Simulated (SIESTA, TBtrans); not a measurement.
# Transport through 21 atomic layers of Ge(001), Ge-terminated, between Pd(100) leads (relaxed at zero bias, lead layers held)

Which level of theory is enough for the transmission of 21 atomic layers of Ge(001), Ge-terminated, between Pd(100) leads (relaxed at zero bias, lead layers held)? The current runs along the third cell vector; the first and last atoms are layers of the leads.

Program: SIESTA 5.4.2 and TBtrans 5.4.2. Level of theory: PBE, numerical atomic orbitals (DZP), PseudoDojo norm-conserving files converted to PSML; other levels are named step by step, in the first sound run; inputs show where later runs differ. Results are calculated unless marked as measured.

Report form: the programs' logs are mostly left out.

In doubt: a PseudoDojo file used here is known to give poor structures and forces, which bears on pressures, cells, forces and phonons.

## 1. Set-up

The cell holds 47 atoms: 26 Pd and 21 Ge. Its edges and angles: a = 3.940 Å, b = 3.940 Å, c = 56.890 Å, α = 90.0°, β = 90.0°, γ = 90.0°. Regions: left electrode layer, 8 atoms (8 Pd); scattering region, 31 atoms (10 Pd and 21 Ge); right electrode layer, 8 atoms (8 Pd). The structure's axis is c.

## 2. Relaxing the channel

The cell was put together by a script, and a conductance hangs on how the channel binds, so the channel relaxes first, in a cell of fixed length. The input lists the atoms that are held; the electrode layers are among them, since they must match the electrode run.

The input, RELAX.fdf:

```
SystemLabel RELAX
NumberOfAtoms 47
NumberOfSpecies 2
%block ChemicalSpeciesLabel
  1 46 Pd
  2 32 Ge
%endblock ChemicalSpeciesLabel
LatticeConstant 1.0 Ang
%block LatticeVectors
  3.940000 0.000000 0.000000
  0.000000 3.940000 0.000000
  0.000000 0.000000 56.890435
%endblock LatticeVectors
AtomicCoordinatesFormat Ang
%block AtomicCoordinatesAndAtomicSpecies
  0.000000 0.000000 0.985000 1
  1.970000 1.970000 0.985000 1
  1.970000 0.000000 2.955000 1
  0.000000 1.970000 2.955000 1
  0.000000 0.000000 4.925000 1
  1.970000 1.970000 4.925000 1
  1.970000 0.000000 6.895000 1
  0.000000 1.970000 6.895000 1
  0.000000 0.000000 8.865000 1
  1.970000 1.970000 8.865000 1
  1.970000 0.000000 10.835000 1
  0.000000 1.970000 10.835000 1
  0.000000 0.000000 12.637221 2
  1.970000 0.000000 14.119521 2
  1.970000 1.970000 15.601820 2
  0.000000 1.970000 17.084120 2
  0.000000 0.000000 18.566420 2
  1.970000 0.000000 20.048719 2
  1.970000 1.970000 21.531019 2
  0.000000 1.970000 23.013319 2
  0.000000 0.000000 24.495618 2
  1.970000 0.000000 25.977918 2
  1.970000 1.970000 27.460218 2
  0.000000 1.970000 28.942517 2
  0.000000 0.000000 30.424817 2
  1.970000 0.000000 31.907117 2
  1.970000 1.970000 33.389416 2
  0.000000 1.970000 34.871716 2
  0.000000 0.000000 36.354016 2
  1.970000 0.000000 37.836315 2
  1.970000 1.970000 39.318615 2
  0.000000 1.970000 40.800915 2
  0.000000 0.000000 42.283214 2
  1.970000 0.000000 44.085435 1
  0.000000 1.970000 44.085435 1
  0.000000 0.000000 46.055435 1
  1.970000 1.970000 46.055435 1
  1.970000 0.000000 48.025435 1
  0.000000 1.970000 48.025435 1
  0.000000 0.000000 49.995435 1
  1.970000 1.970000 49.995435 1
  1.970000 0.000000 51.965435 1
  0.000000 1.970000 51.965435 1
  0.000000 0.000000 53.935435 1
  1.970000 1.970000 53.935435 1
  1.970000 0.000000 55.905435 1
  0.000000 1.970000 55.905435 1
%endblock AtomicCoordinatesAndAtomicSpecies
XC.Functional GGA
XC.Authors PBE
PAO.BasisSize DZP
PAO.EnergyShift 0.01 Ry
PAO.SplitNorm 0.15
Mesh.Cutoff 200 Ry
ElectronicTemperature 1200 K
Spin non-polarized
MaxSCFIterations 100
SCF.MustConverge false
SCF.DM.Tolerance 0.001
SCF.H.Tolerance 0.01 eV
SCF.Mixer.Method Pulay
SCF.Mixer.Weight 0.1
SCF.Mixer.History 8
WriteMullikenPop 1
%block kgrid.MonkhorstPack
  3 0 0 0.0
  0 3 0 0.0
  0 0 1 0.0
%endblock kgrid.MonkhorstPack
MD.TypeOfRun Broyden
MD.Steps 14
MD.MaxForceTol 0.1 eV/Ang
MD.MaxDispl 0.15 Ang
Geometry.Must.Converge false
WriteForces true
WriteMDXmol true
%block Geometry.Constraints
  atom [1 -- 8]
  atom [40 -- 47]
%endblock Geometry.Constraints
```

Started as:

```
$ OMP_NUM_THREADS=1 mpirun -n 4 siesta RELAX.fdf > relax.out
```

The job ended after 21 min (4 MPI ranks of Arm Neoverse V1, shared host; peak memory 1.3 GiB).

The steps of the relaxation:

```
step  energy less that of the first step (eV)
   1                                   0.0000
   2                                  -0.2120
   3                                  -0.5972
   4                                  -0.6033
   5                                  -0.6443
   6                                  -0.6198
   7                                  -0.6549
```

The atoms that moved most (Å):

```
atom     dx     dy      dz  length
Ge33  0.000  0.000   0.231   0.231
Ge13  0.000  0.000  -0.231   0.231
Pd12  0.000  0.000   0.062   0.062
Pd34  0.000  0.000  -0.061   0.061
Ge30  0.000  0.000  -0.049   0.049
Ge16  0.000  0.000   0.048   0.048
Ge32  0.000  0.000  -0.036   0.036
Ge14  0.000  0.000   0.036   0.036
```

This step gave:

```yaml
free_energy: -146848.5948 eV
fermi_energy: -4.476 eV
orbitals: 872
largest_force_component_on_a_free_atom: 0.09817 eV/Å
geometry_steps: 8
```

The path lists 7 of the run's 8 geometries; the energy of the last one is missing from the table. From the first geometry to the last the energy changes by -0.666 eV.

## 3. One principal layer of the lead

This step: PBE, numerical atomic orbitals (DZP), PseudoDojo norm-conserving files converted to PSML; periodic bulk run (SIESTA 5.4.2).

System of this step: principal layer of the lead. The cell holds 8 atoms: 8 Pd. Its edges and angles: a = 3.940 Å, b = 3.940 Å, c = 7.880 Å, α = 90.0°, β = 90.0°, γ = 90.0°. The structure's axis is c.

The half-infinite leads enter through self-energies, which come from the Hamiltonian of one bulk principal layer. This run also gives the lead's Fermi level, to which the junction is matched.

The input, ELEC.fdf:

```
SystemLabel ELEC
NumberOfAtoms 8
NumberOfSpecies 2
%block ChemicalSpeciesLabel
  1 46 Pd
  2 32 Ge
%endblock ChemicalSpeciesLabel
LatticeConstant 1.0 Ang
%block LatticeVectors
  3.940000 0.000000 0.000000
  0.000000 3.940000 0.000000
  0.000000 0.000000 7.880000
%endblock LatticeVectors
AtomicCoordinatesFormat Ang
%block AtomicCoordinatesAndAtomicSpecies
  0.000000 0.000000 0.985000 1
  1.970000 1.970000 0.985000 1
  1.970000 0.000000 2.955000 1
  0.000000 1.970000 2.955000 1
  0.000000 0.000000 4.925000 1
  1.970000 1.970000 4.925000 1
  1.970000 0.000000 6.895000 1
  0.000000 1.970000 6.895000 1
%endblock AtomicCoordinatesAndAtomicSpecies
XC.Functional GGA
XC.Authors PBE
PAO.BasisSize DZP
PAO.EnergyShift 0.01 Ry
PAO.SplitNorm 0.15
Mesh.Cutoff 300 Ry
ElectronicTemperature 300 K
Spin non-polarized
MaxSCFIterations 200
SCF.MustConverge true
SCF.DM.Tolerance 0.0001
SCF.H.Tolerance 0.001 eV
SCF.Mixer.Method Pulay
SCF.Mixer.Weight 0.05
SCF.Mixer.History 10
WriteMullikenPop 1
%block kgrid.MonkhorstPack
  6 0 0 0.0
  0 6 0 0.0
  0 0 12 0.0
%endblock kgrid.MonkhorstPack
Diag.ParallelOverK true
TS.HS.Save true
TS.DE.Save true
```

Started as:

```
$ OMP_NUM_THREADS=1 mpirun -n 4 siesta ELEC.fdf > periodic.lead.out
```

Run time: 19 s. Hardware: 4 MPI ranks; peak memory 0.84 GiB.

Numbers from this step:

```yaml
free_energy: -29486.8661 eV
fermi_energy: -5.559 eV
orbitals: 152
largest_coupling_past_the_next_principal_layer: 0 eV
```

SIESTA lists orbital radii in bohr. The longest on the lead's atoms, 7.50 bohr, is 3.97 Å, so two such orbitals overlap up to 7.94 Å; the nearest atoms of layers two apart are 10.05 Å apart. The projectors of the pseudopotentials let the Hamiltonian reach a little farther than the overlap.

A principal layer may touch only the next one. The stored Hamiltonian has no element past the next layer.

## 4. Self-consistent junction, 0 V, case PBE, DZP, periodic

This step: PBE, numerical atomic orbitals (DZP), PseudoDojo norm-conserving files converted to PSML; periodic run of the junction (SIESTA 5.4.2).

System of this step: 21 atomic layers of Ge(001), Ge-terminated, between Pd(100) leads as built, then relaxed. The cell holds 47 atoms: 26 Pd and 21 Ge. Its edges and angles: a = 3.940 Å, b = 3.940 Å, c = 56.890 Å, α = 90.0°, β = 90.0°, γ = 90.0°. Regions: left electrode layer, 8 atoms (8 Pd); scattering region, 31 atoms (10 Pd and 21 Ge); right electrode layer, 8 atoms (8 Pd). The structure's axis is c.

The junction runs as a periodic cell, and its Hamiltonian is saved for the transmission.

The input, DEV.fdf:

```
SystemLabel DEV
NumberOfAtoms 47
NumberOfSpecies 2
%block ChemicalSpeciesLabel
  1 46 Pd
  2 32 Ge
%endblock ChemicalSpeciesLabel
LatticeConstant 1.0 Ang
%block LatticeVectors
  3.940000 0.000000 0.000000
  0.000000 3.940000 0.000000
  0.000000 0.000000 56.890435
%endblock LatticeVectors
AtomicCoordinatesFormat Ang
%block AtomicCoordinatesAndAtomicSpecies
  0.000000 0.000000 0.985000 1
  1.970000 1.970000 0.985000 1
  1.970000 0.000000 2.955000 1
  0.000000 1.970000 2.955000 1
  0.000000 0.000000 4.925000 1
  1.970000 1.970000 4.925000 1
  1.970000 0.000000 6.895000 1
  0.000000 1.970000 6.895000 1
  0.000000 -0.000000 8.876098 1
  1.970000 1.970000 8.863933 1
  1.970000 -0.000000 10.826206 1
  0.000000 1.970000 10.897265 1
  0.000000 0.000000 12.406473 2
  1.970000 0.000000 14.155511 2
  1.970000 1.970000 15.629576 2
  -0.000000 1.970000 17.132590 2
  0.000000 -0.000000 18.591129 2
  1.970000 0.000000 20.065289 2
  1.970000 1.970000 21.535523 2
  -0.000000 1.970000 23.015395 2
  0.000000 -0.000000 24.496213 2
  1.970000 -0.000000 25.977425 2
  1.970000 1.970000 27.459070 2
  0.000000 1.970000 28.940645 2
  -0.000000 0.000000 30.421991 2
  1.970000 -0.000000 31.903158 2
  1.970000 1.970000 33.383240 2
  0.000000 1.970000 34.854311 2
  0.000000 0.000000 36.329080 2
  1.970000 0.000000 37.787332 2
  1.970000 1.970000 39.290951 2
  0.000000 1.970000 40.764452 2
  -0.000000 -0.000000 42.514498 2
  1.970000 -0.000000 44.024633 1
  -0.000000 1.970000 44.096749 1
  0.000000 0.000000 46.044627 1
  1.970000 1.970000 46.057533 1
  1.970000 -0.000000 48.030810 1
  0.000000 1.970000 48.014627 1
  0.000000 0.000000 49.995435 1
  1.970000 1.970000 49.995435 1
  1.970000 0.000000 51.965435 1
  0.000000 1.970000 51.965435 1
  0.000000 0.000000 53.935435 1
  1.970000 1.970000 53.935435 1
  1.970000 0.000000 55.905435 1
  0.000000 1.970000 55.905435 1
%endblock AtomicCoordinatesAndAtomicSpecies
XC.Functional GGA
XC.Authors PBE
PAO.BasisSize DZP
PAO.EnergyShift 0.01 Ry
PAO.SplitNorm 0.15
Mesh.Cutoff 300 Ry
ElectronicTemperature 300 K
Spin non-polarized
MaxSCFIterations 200
SCF.MustConverge true
SCF.DM.Tolerance 0.0001
SCF.H.Tolerance 0.001 eV
SCF.Mixer.Method Pulay
SCF.Mixer.Weight 0.05
SCF.Mixer.History 10
WriteMullikenPop 1
%block kgrid.MonkhorstPack
  6 0 0 0.0
  0 6 0 0.0
  0 0 2 0.0
%endblock kgrid.MonkhorstPack
%block TS.Elecs
  Left
  Right
%endblock TS.Elecs
%block TS.Elec.Left
  HS ELEC.TSHS
  DM-init bulk
  chemical-potential Left
  semi-inf-direction -A3
  electrode-position 1
  bulk true
  Eta 0.0001 eV
  Out-of-core true
  tbt.Out-of-core false
%endblock TS.Elec.Left
%block TS.Elec.Right
  HS ELEC.TSHS
  DM-init bulk
  chemical-potential Right
  semi-inf-direction +A3
  electrode-position end -1
  bulk true
  Eta 0.0001 eV
  Out-of-core true
  tbt.Out-of-core false
%endblock TS.Elec.Right
%block TS.ChemPots
  Left
  Right
%endblock TS.ChemPots
%block TS.ChemPot.Left
  mu V/2
  contour.eq
    begin
      C-Left
      T-Left
    end
%endblock TS.ChemPot.Left
%block TS.Contour.C-Left
  part circle
  from -110.0 eV + V/2 to -10 kT + V/2
  points 40
  method g-legendre
%endblock TS.Contour.C-Left
%block TS.Contour.T-Left
  part tail
  from prev to inf
  points 10
  method g-fermi
%endblock TS.Contour.T-Left
%block TS.ChemPot.Right
  mu -V/2
  contour.eq
    begin
      C-Right
      T-Right
    end
%endblock TS.ChemPot.Right
%block TS.Contour.C-Right
  part circle
  from -110.0 eV - V/2 to -10 kT - V/2
  points 40
  method g-legendre
%endblock TS.Contour.C-Right
%block TS.Contour.T-Right
  part tail
  from prev to inf
  points 10
  method g-fermi
%endblock TS.Contour.T-Right
TS.Elecs.Neglect.Principal true
TS.Contours.Eq.Pole 2.5 eV
%block TS.Contours.nEq
  neq
%endblock TS.Contours.nEq
%block TS.Contour.nEq.neq
  part line
  from -|V|/2 - 5 kT to |V|/2 + 5 kT
  delta 0.02 eV
  method mid-rule
%endblock TS.Contour.nEq.neq
Diag.ParallelOverK true
SaveElectrostaticPotential true
DM.UseSaveDM true
SolutionMethod diagon
TS.HS.Save true
```

Started as:

```
$ OMP_NUM_THREADS=1 mpirun -n 4 siesta DEV.fdf > periodic.scf0.out
```

Elapsed: 25 min, on 4 MPI ranks; peak memory 2.1 GiB.

This step gave:

```yaml
free_energy: -146849.3167 eV
fermi_energy: -4.563 eV
orbitals: 872
lead_step: 0.01152 eV
```

This run is periodic; the leads' self-energies come in only at the next step. Counted from each run's Fermi level, the end layer's on-site energies lie 0.012 eV from those of the bulk electrode, a small step on average. The largest force on an atom between the electrode layers is 0.72 eV/Å.

[end of part 1 of 3]

[Logs are printed without paths, hosts, clocks, repeated set-up lines and the standing remarks that a program may print on its own settings, such as how far it seeks lower states.]

[Hosts, paths, dates, database ids (printed as entryN), source tags and the programs' standing remarks are cut or masked in the printed files.]
